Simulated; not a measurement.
Records of electronic-structure calculations.

### A hypothetical structure for SbPb2

Symmetry: I4/mmm, No. 139, tetragonal system. Conventional cell: a = 4.694 Å, b = 4.694 Å, c = 16.698 Å, α = 90.00°, β = 90.00°, γ = 90.00°. Nearest to Pb lie 8 Pb at 3.32 to 3.69 Å and 4 Sb at 3.35 Å. Nearest to Pb lie 5 Sb at 3.12 to 3.35 Å and 4 Pb at 3.69 Å. Nearest to Sb lie 9 Pb at 3.12 to 3.35 Å. Farther neighbours are not listed.

```xyz
6
Lattice="-2.3470 2.3470 8.3492 2.3470 -2.3470 8.3492 2.3470 2.3470 -8.3492" Properties=species:S:1:pos:R:3 pbc="T T T"
Pb    0.0000    2.3470    0.0000
Pb    0.0000    0.0000   13.8518
Pb    2.3470    0.0000    0.0000
Pb    0.0000    0.0000    2.8466
Sb    0.0000    0.0000   10.7336
Sb    0.0000    0.0000    5.9649
```

- method: DFT, PBEsol, plane-wave PAW, files of the set soft_1, scalar-relativistic, no spin, cell and ions relaxed at zero pressure; PAW set soft_1 (and 1 further level or step)
- program: unnamed code
- settings of one run: cutoff 420 eV, 8×8×8 k-mesh, Fermi-Dirac occupations, smearing width 0.05 eV, PAW set soft 1
- cost: 2 runs, 18 s in all on 4 threads of AMD EPYC 9B45 (Zen 5), shared host (the runs of this entry)
- notes: Bands cross the Fermi level, so it is a metal or semimetal at this level. Spin-orbit coupling is left out, which can matter for elements this heavy.
- space group, relaxed: I4/mmm
- conventional cell: a = 4.694, b = 4.694, c = 16.698 Å; α = 90.0°, β = 90.0°, γ = 90.0°
- volume per atom: 30.66 Å³ (guess 28.53)

SbPb2 relaxes to I4/mmm with a = 4.694, b = 4.694 and c = 16.698 Å. The guessed volume was 7 % too small.

[Logs are printed without paths, hosts, clocks, repeated set-up lines and the standing remarks that a program may print on its own settings, such as how far it seeks lower states.]

[Hosts, paths, dates, database ids (printed as entryN), source tags and the programs' standing remarks are cut or masked in the printed files.]
